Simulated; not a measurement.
# Levels of theory for the phonons of AgS4F (built on the sites of a database entry of AgClO4), part 3 of 4

Wanted: the same phonon run on AgS4F (built on the sites of a database entry of AgClO4) at several levels of theory.

DFT PBEsol, scalar-relativistic, plane waves, PAW (the session's first sound run).

So far, highest optical mode at the zone centre (no LO-TO term) (cm⁻¹): step 5 (phonons at this level, cutoff 420 eV, task phonons by …, PBEsol, PAW) 324; step 7 (LDA, PAW, cell volume -4.0 %) 339.

The structure was built from a prototype and need not be the compound's stable phase.

## Step 9: Phonons at this level, cutoff 420 eV, task phonons by linear response (run 3)

Level of this step: DFT PBE, scalar-relativistic, plane waves, PAW.

Phonons at this level's own cell.

File input.yaml:

```yaml
crystal:
  lattice:
    - [0.0, 4.3079587749, 4.3079587749]
    - [4.3079587749, 0.0, 4.3079587749]
    - [4.3079587749, 4.3079587749, 0.0]
  atoms:
    - { symbol: Ag, position: [0.5, 0.5, 0.5] }
    - { symbol: F, position: [0.0, 0.0, 0.0] }
    - { symbol: S, position: [0.1521417128, 0.1521417128, 0.1521417128] }
    - { symbol: S, position: [0.5435748616, 0.1521417128, 0.1521417128] }
    - { symbol: S, position: [0.1521417128, 0.1521417128, 0.5435748616] }
    - { symbol: S, position: [0.1521417128, 0.5435748616, 0.1521417128] }
kpoints:
  mp_grid: { grid: [8, 8, 8] }
hamiltonian:
  xc: pbe
scf:
  occupations: { method: methfessel_paxton, width: 0.2 }
output:
  eigenvalues: true
phonons:
  method: dfpt
```

Run with:

```console
> dft run input.yaml --threads 4 --pin off --max-ram 14336MiB --backend cpu --events-out ev --progress --plain --runs-dir out
```

Numbers of over 12 decimals in the logs are rounded to 6 here.

What it wrote:

```text
[...]
Crystal: 6 atoms, lattice volume = 159.899 Å³
Basis set: ecut = 420 eV, 3119 PW (Γ), exchange–correlation on 90×90×90 points (8 copies of the dense FFT grid, shifted against one another)
Bands: 31, of which v1, the nominal top of the filled ones, is band 25 counted from 1 (24 counted from 0)
Symmetry: 24 space group operations
k-points: 150 of 512 (irreducible under 2 space group operations, time reversal used)
[...]
k-point 1: bands = [... 21 lower, 0.9838, 0.9838, 3.9398, 4.1494, 4.1494, 4.2643, 5.3126, 5.3632, ... 2 higher]
  k-point 2: bands = [... 21 lower, 0.9698, 0.9698, 3.8527, 3.9167, 3.9167, 4.2697, 5.3781, 5.3956, ... 2 higher]
  k-point 149: bands = [... 21 lower, 0.8251, 0.8251, 3.4527, 3.6545, 3.6545, 4.2775, 5.4149, 5.4149, ... 2 higher]
[...]
ASR residual: 3.910e-5 → 0.000e0 eV/Å²; symmetrization residual: 3.644e-6 eV/Å²
  ASR residual per site (eV/Å²): 5.00e-6 3.91e-5 2.19e-5 2.19e-5 2.19e-5 2.19e-5
[...]
[key lines of the parts left out:]
SCF converged after 14 iterations
Free energy (F): -11999.482166 eV
Fermi energy:    3.781992 eV
```

Elapsed: 81 s, on 4 threads of Arm Neoverse V2, shared host; peak memory 2.5 GiB; 5.2 min of CPU time.

The highest optical mode at the zone centre (no LO-TO term) is 312.7 cm⁻¹, -11.7 cm⁻¹ against the base run, at a volume +7.4 % from the base. Acoustic zeros apart, the lowest mode solved is imaginary, 447.1i cm⁻¹, so the energy falls along it.

## Step 10: Relaxation at the next level, cutoff 1142.88 eV, level PBEsol, PseudoDojo NC

Norm-conserving potentials of the PseudoDojo family are used (some regenerated from its inputs), which need a higher cutoff. With all else kept, this tests the treatment of the core. The cell is relaxed at this level first, starting from the base cell; the level goes from PBEsol, PAW to PBEsol, PseudoDojo NC, with a cutoff of 1143 eV.

This step: DFT PBEsol, scalar-relativistic, plane waves, PseudoDojo norm-conserving pseudopotentials.

File input.yaml:

```yaml
crystal:
  lattice:
    - [0.0, 4.2070850106, 4.2070850106]
    - [4.2070850106, 0.0, 4.2070850106]
    - [4.2070850106, 4.2070850106, 0.0]
  atoms:
    - { symbol: Ag, position: [0.5, 0.5, 0.5] }
    - { symbol: F, position: [0.0, 0.0, 0.0] }
    - { symbol: S, position: [0.1515226912, 0.1515226912, 0.1515226912] }
    - { symbol: S, position: [0.5454319264, 0.1515226912, 0.1515226912] }
    - { symbol: S, position: [0.1515226912, 0.1515226912, 0.5454319264] }
    - { symbol: S, position: [0.1515226912, 0.5454319264, 0.1515226912] }
kpoints:
  mp_grid: { grid: [8, 8, 8] }
hamiltonian:
  xc: pbesol
  pseudopotentials: { kind: nc, accuracy: standard }
scf:
  occupations: { method: methfessel_paxton, width: 0.2 }
output:
  forces: true
  stress: true
  eigenvalues: true
relax:
  adjacent_minimum: "off"
  f_tol: 0.001
  max_steps: 60
  cell: { stress_tol: 0.01 }
```

What it wrote:

```text
[...]
Crystal: 6 atoms, lattice volume = 148.927 Å³
Basis set: ecut = 1142.878222 eV, 13107 PW (Γ), exchange–correlation on 144×144×144 points (8 copies of the dense FFT grid, shifted against one another)
Bands: 31, of which v1, the nominal top of the filled ones, is band 25 counted from 1 (24 counted from 0)
Symmetry: 24 space group operations
[...]
cell:  # Å, volume = 149.0160 Å³
    - [0, 4.207921, 4.207921]
    - [4.207921, 0, 4.207921]
    - [4.207921, 4.207921, 0]
  atoms:
    - { symbol: Ag, position: [0.5, 0.5, 0.5] }
    - { symbol: F, position: [0, 0, 0] }
    - { symbol: S, position: [0.151662, 0.151662, 0.151662] }
    - { symbol: S, position: [0.545014, 0.151662, 0.151662] }
    - { symbol: S, position: [0.151662, 0.151662, 0.545014] }
    - { symbol: S, position: [0.151662, 0.545014, 0.151662] }
[key lines of the parts left out:]
SCF converged after 7 iterations
Free energy (F): -6075.135376 eV
Fermi energy:    4.416376 eV
P = ⅓ Tr σ = -0.0008 GPa (-0.008 kbar)
```

Elapsed: 45 s, on 4 threads; peak memory 1.1 GiB.

Little changed from the start: no atom moved by 0.005 Å and no cell edge by 0.1 %.

The volume is 24.84 Å³/atom, +0.1 % against the base level.

## Step 11: Phonons at this level, cutoff 1142.88 eV, task phonons by linear response

Phonons at this level's own cell.

input.yaml, the sections that differ from step 10:

```yaml
crystal:
  lattice:
    - [0.0, 4.2079212474, 4.2079212474]
    - [4.2079212474, 0.0, 4.2079212474]
    - [4.2079212474, 4.2079212474, 0.0]
  atoms:
    - { symbol: Ag, position: [0.5, 0.5, 0.5] }
    - { symbol: F, position: [0.0, 0.0, 0.0] }
    - { symbol: S, position: [0.1516619025, 0.1516619025, 0.1516619025] }
    - { symbol: S, position: [0.5450142924, 0.1516619025, 0.1516619025] }
    - { symbol: S, position: [0.1516619025, 0.1516619025, 0.5450142924] }
    - { symbol: S, position: [0.1516619025, 0.5450142924, 0.1516619025] }
output:
  eigenvalues: true
phonons:
  method: dfpt
# kpoints, hamiltonian, scf: as in step 10
# relax: removed
```

What it wrote:

```text
[...]
Crystal: 6 atoms, lattice volume = 149.016 Å³
Basis set: ecut = 1142.878222 eV, 13107 PW (Γ), exchange–correlation on 144×144×144 points (8 copies of the dense FFT grid, shifted against one another)
Bands: 31, of which v1, the nominal top of the filled ones, is band 25 counted from 1 (24 counted from 0)
Symmetry: 24 space group operations
k-points: 150 of 512 (irreducible under 2 space group operations, time reversal used)
[...]
k-point 1: bands = [... 21 lower, 1.6704, 1.6704, 4.5573, 4.8808, 4.8808, 5.0245, 6.0479, 6.1196, ... 2 higher]
  k-point 2: bands = [... 21 lower, 1.6556, 1.6556, 4.4657, 4.5996, 4.5996, 5.0314, 6.1140, 6.1610, ... 2 higher]
  k-point 149: bands = [... 21 lower, 1.5304, 1.5304, 3.9979, 4.2944, 4.2944, 5.0411, 6.1829, 6.1829, ... 2 higher]
[...]
ASR residual: 4.715e-5 → 0.000e0 eV/Å²; symmetrization residual: 3.474e-6 eV/Å²
  ASR residual per site (eV/Å²): 4.71e-5 7.45e-7 2.81e-6 2.81e-6 2.81e-6 2.81e-6
[...]
[key lines of the parts left out:]
SCF converged after 15 iterations
Free energy (F): -6075.135376 eV
Fermi energy:    4.416376 eV
```

Elapsed: 5.2 min, on 4 threads; peak memory 8.5 GiB; 21 min of CPU time.

The highest optical mode at the zone centre (no LO-TO term) is 327.3 cm⁻¹, +2.9 cm⁻¹ against the base run, at a volume +0.1 % from the base. Acoustic zeros apart, the lowest mode solved is imaginary, 436.0i cm⁻¹, so the energy falls along it.

## Step 12: Relaxation at the next level, cutoff 250 eV, level PBEsol, PAW, 250 eV

This rung keeps the level and lowers the cutoff, to see what a cheap basis costs in accuracy. The cell is relaxed at this level first, starting from the base cell; the level goes from PBEsol, PAW to PBEsol, PAW, 250 eV, with a cutoff of 250 eV.

This step: DFT PBEsol, scalar-relativistic, plane waves, PAW.

File input.yaml:

```yaml
crystal:
  lattice:
    - [0.0, 4.2070850106, 4.2070850106]
    - [4.2070850106, 0.0, 4.2070850106]
    - [4.2070850106, 4.2070850106, 0.0]
  atoms:
    - { symbol: Ag, position: [0.5, 0.5, 0.5] }
    - { symbol: F, position: [0.0, 0.0, 0.0] }
    - { symbol: S, position: [0.1515226912, 0.1515226912, 0.1515226912] }
    - { symbol: S, position: [0.5454319264, 0.1515226912, 0.1515226912] }
    - { symbol: S, position: [0.1515226912, 0.1515226912, 0.5454319264] }
    - { symbol: S, position: [0.1515226912, 0.5454319264, 0.1515226912] }
kpoints:
  mp_grid: { grid: [8, 8, 8] }
hamiltonian:
  xc: pbesol
scf:
  occupations: { method: methfessel_paxton, width: 0.2 }
output:
  forces: true
  stress: true
  eigenvalues: true
  write_density: true
  write_potential: true
  elf: true
  volumetric_format: npy
basis:
  ecutwfc: 250.0
relax:
  adjacent_minimum: "off"
  f_tol: 0.001
  max_steps: 60
  cell: { stress_tol: 0.01 }
```

What it wrote:

```text
Warning: basis.ecutwfc = 250 eV is below the records' recommended 420 eV, and the density's cutoff is lower with it unless basis.ecutrho_ratio is high enough to keep the records' density cutoff: compare with a run at a higher cutoff
[...]
Crystal: 6 atoms, lattice volume = 148.927 Å³
[...]
cell:  # Å, volume = 150.7353 Å³
    - [0, 4.224043, 4.224043]
    - [4.224043, 0, 4.224043]
    - [4.224043, 4.224043, 0]
  atoms:
    - { symbol: Ag, position: [0.5, 0.5, 0.5] }
    - { symbol: F, position: [0, 0, 0] }
    - { symbol: S, position: [0.151368, 0.151368, 0.151368] }
    - { symbol: S, position: [0.545897, 0.151368, 0.151368] }
    - { symbol: S, position: [0.151368, 0.151368, 0.545897] }
    - { symbol: S, position: [0.151368, 0.545897, 0.151368] }
[key lines of the parts left out:]
SCF converged after 8 iterations
Free energy (F): -11849.952216 eV
Fermi energy:    4.265347 eV
P = ⅓ Tr σ = 0.0090 GPa (0.090 kbar)
```

It took 38 s on 4 threads; peak memory 0.4 GiB.

Step by step:

```
step  energy less that of the first step (eV)  largest force component (eV/Å)  pressure (GPa)  volume (Å³)
   1                                   0.0000                          0.0525            0.51       148.93
   2                                   0.1536                          0.0355           -0.46       149.85
   3                                   0.0763                          0.0380            0.01       149.39
   4                                   0.0541                          0.0100            0.05       149.26
   5                                   0.0579                          0.0000            0.00       149.28
  6*                                   0.0138                          0.0006            0.28       149.28
   7                                   0.0592                          0.0000            0.11       149.56
   8                                   0.0887                          0.0001            0.00       149.73
  9*                                   0.0022                          0.0010            0.19       149.73
  10                                   0.0534                          0.0001            0.07       150.04
  11                                   0.0913                          0.0006           -0.03       150.27
  12                                   0.0804                          0.0000            0.00       150.20
 13*                                   0.0069                          0.0010            0.10       150.20
  14                                   0.0486                          0.0024            0.00       150.45
  15                                   0.0516                          0.0004            0.00       150.47
 16*                                   0.0243                          0.0004            0.06       150.47
  17                                   0.0481                          0.0001            0.00       150.61
 18*                                   0.0189                          0.0004            0.03       150.61
  19                                   0.0322                          0.0000            0.00       150.69
 20*                                   0.0252                          0.0001            0.02       150.69
  21                                   0.0322                          0.0000            0.00       150.74
 22*                                   0.0322                          0.0000            0.01       150.74
```

Relaxation steps marked * repeat the geometry before them on a plane-wave basis chosen anew for their cell, so energy and pressure can jump there.

The run keeps the 24 symmetry operations that it works with, so distortions that break them were not tested.

```
conventional cell, symmetrised  before  after  change
                         a (Å)   8.414  8.448  +0.4 %
                         b (Å)   8.414  8.448  +0.4 %
                         c (Å)   8.414  8.448  +0.4 %
              volume (Å³/atom)   24.82  25.12  +1.2 %
```

The volume is 25.12 Å³/atom, +1.2 % against the base level.

The cell grew by 1.2 % in volume.

## Step 13: Phonons at this level, cutoff 250 eV, task phonons by linear response

Phonons at this level's own cell.

File input.yaml:

```yaml
crystal:
  lattice:
    - [0.0, 4.2240426334, 4.2240426334]
    - [4.2240426334, 0.0, 4.2240426334]
    - [4.2240426334, 4.2240426334, 0.0]
  atoms:
    - { symbol: Ag, position: [0.5, 0.5, 0.5] }
    - { symbol: F, position: [0.0, 0.0, 0.0] }
    - { symbol: S, position: [0.1513677953, 0.1513677953, 0.1513677953] }
    - { symbol: S, position: [0.545896614, 0.1513677953, 0.1513677953] }
    - { symbol: S, position: [0.1513677953, 0.1513677953, 0.545896614] }
    - { symbol: S, position: [0.1513677953, 0.545896614, 0.1513677953] }
kpoints:
  mp_grid: { grid: [8, 8, 8] }
hamiltonian:
  xc: pbesol
scf:
  occupations: { method: methfessel_paxton, width: 0.2 }
output:
  eigenvalues: true
basis:
  ecutwfc: 250.0
phonons:
  method: dfpt
```

What it wrote:

```text
[...]
Crystal: 6 atoms, lattice volume = 150.735 Å³
Basis set: ecut = 250 eV, 1363 PW (Γ), exchange–correlation on 64×64×64 points (8 copies of the dense FFT grid, shifted against one another)
Bands: 31, of which v1, the nominal top of the filled ones, is band 25 counted from 1 (24 counted from 0)
Symmetry: 24 space group operations
[...]
k-point 1: bands = [... 21 lower, 1.4128, 1.4128, 4.4123, 4.7117, 4.7117, 4.8521, 5.8866, 5.9555, ... 2 higher]
  k-point 2: bands = [... 21 lower, 1.4091, 1.4091, 4.3299, 4.4343, 4.4343, 4.8588, 5.9429, 5.9995, ... 2 higher]
  k-point 149: bands = [... 21 lower, 1.2761, 1.2761, 3.8697, 4.1302, 4.1302, 4.8686, 6.0240, 6.0240, ... 2 higher]
[...]
ASR residual: 4.097e-5 → 0.000e0 eV/Å²; symmetrization residual: 3.059e-6 eV/Å²
  ASR residual per site (eV/Å²): 2.14e-5 2.88e-5 4.10e-5 4.10e-5 4.10e-5 4.10e-5
[...]
[key lines of the parts left out:]
SCF converged after 14 iterations
Free energy (F): -11849.952216 eV
Fermi energy:    4.265348 eV
```

Run time: 42 s. Hardware: 4 threads; peak memory 1.3 GiB.

The highest optical mode at the zone centre (no LO-TO term) is 317.9 cm⁻¹, -6.5 cm⁻¹ against the base run, at a volume +1.2 % from the base. Acoustic zeros apart, the lowest mode solved is imaginary, 434.1i cm⁻¹, so the energy falls along it.

## Step 14: Relaxation at the next level, cutoff 500 eV, level r2SCAN+rVV10, PAW

The meta-GGA r2SCAN uses the kinetic energy density and often gives cells nearer experiment than a GGA. The rVV10 kernel adds long-range dispersion to the meta-GGA, which matters where layers or molecules are weakly bound. The cell is relaxed at this level first, starting from the base cell; the level goes from PBEsol, PAW to r2SCAN+rVV10, PAW, with a cutoff of 500 eV. More than one thing changes, so a shift can't be laid on one alone.

This step: DFT r2SCAN+rVV10, scalar-relativistic, plane waves, PAW.

File input.yaml:

```yaml
crystal:
  lattice:
    - [0.0, 4.2070850106, 4.2070850106]
    - [4.2070850106, 0.0, 4.2070850106]
    - [4.2070850106, 4.2070850106, 0.0]
  atoms:
    - { symbol: Ag, position: [0.5, 0.5, 0.5] }
    - { symbol: F, position: [0.0, 0.0, 0.0] }
    - { symbol: S, position: [0.1515226912, 0.1515226912, 0.1515226912] }
    - { symbol: S, position: [0.5454319264, 0.1515226912, 0.1515226912] }
    - { symbol: S, position: [0.1515226912, 0.1515226912, 0.5454319264] }
    - { symbol: S, position: [0.1515226912, 0.5454319264, 0.1515226912] }
kpoints:
  mp_grid: { grid: [8, 8, 8] }
hamiltonian:
  xc: r2scan
  dispersion: rvv10
scf:
  occupations: { method: methfessel_paxton, width: 0.2 }
output:
  forces: true
  stress: true
  eigenvalues: true
relax:
  adjacent_minimum: "off"
  f_tol: 0.001
  max_steps: 60
  cell: { stress_tol: 0.01 }
```

What it wrote:

```text
[...]
Crystal: 6 atoms, lattice volume = 148.927 Å³
Basis set: ecut = 500 eV, 3767 PW (Γ), exchange–correlation on 200×200×200 points (64 copies of the dense FFT grid, shifted against one another)
Bands: 31, of which v1, the nominal top of the filled ones, is band 25 counted from 1 (24 counted from 0)
Symmetry: 24 space group operations
[...]
cell:  # Å, volume = 149.2877 Å³
    - [0, 4.210478, 4.210478]
    - [4.210478, 0, 4.210478]
    - [4.210478, 4.210478, 0]
  atoms:
    - { symbol: Ag, position: [0.5, 0.5, 0.5] }
    - { symbol: F, position: [-3.280416278529593e-19, 0, 0] }
    - { symbol: S, position: [0.147804, 0.147804, 0.147804] }
    - { symbol: S, position: [0.556587, 0.147804, 0.147804] }
    - { symbol: S, position: [0.147804, 0.147804, 0.556587] }
    - { symbol: S, position: [0.147804, 0.556587, 0.147804] }
[key lines of the parts left out:]
SCF converged after 6 iterations
Free energy (F): -12024.005280 eV
Fermi energy:    4.366131 eV
P = ⅓ Tr σ = -0.0000 GPa (-0.000 kbar)
```

Run time: 52 s. Hardware: 4 threads; peak memory 1 GiB; 3.3 min of CPU time.

The volume is 24.88 Å³/atom, +0.2 % against the base level.

(Continued in part 4 of 4.)

[Logs are printed without paths, hosts, clocks, repeated set-up lines and the standing remarks that a program may print on its own settings, such as how far it seeks lower states.]

[Hosts, paths, dates, database ids (printed as entryN), source tags and the programs' standing remarks are cut or masked in the printed files.]
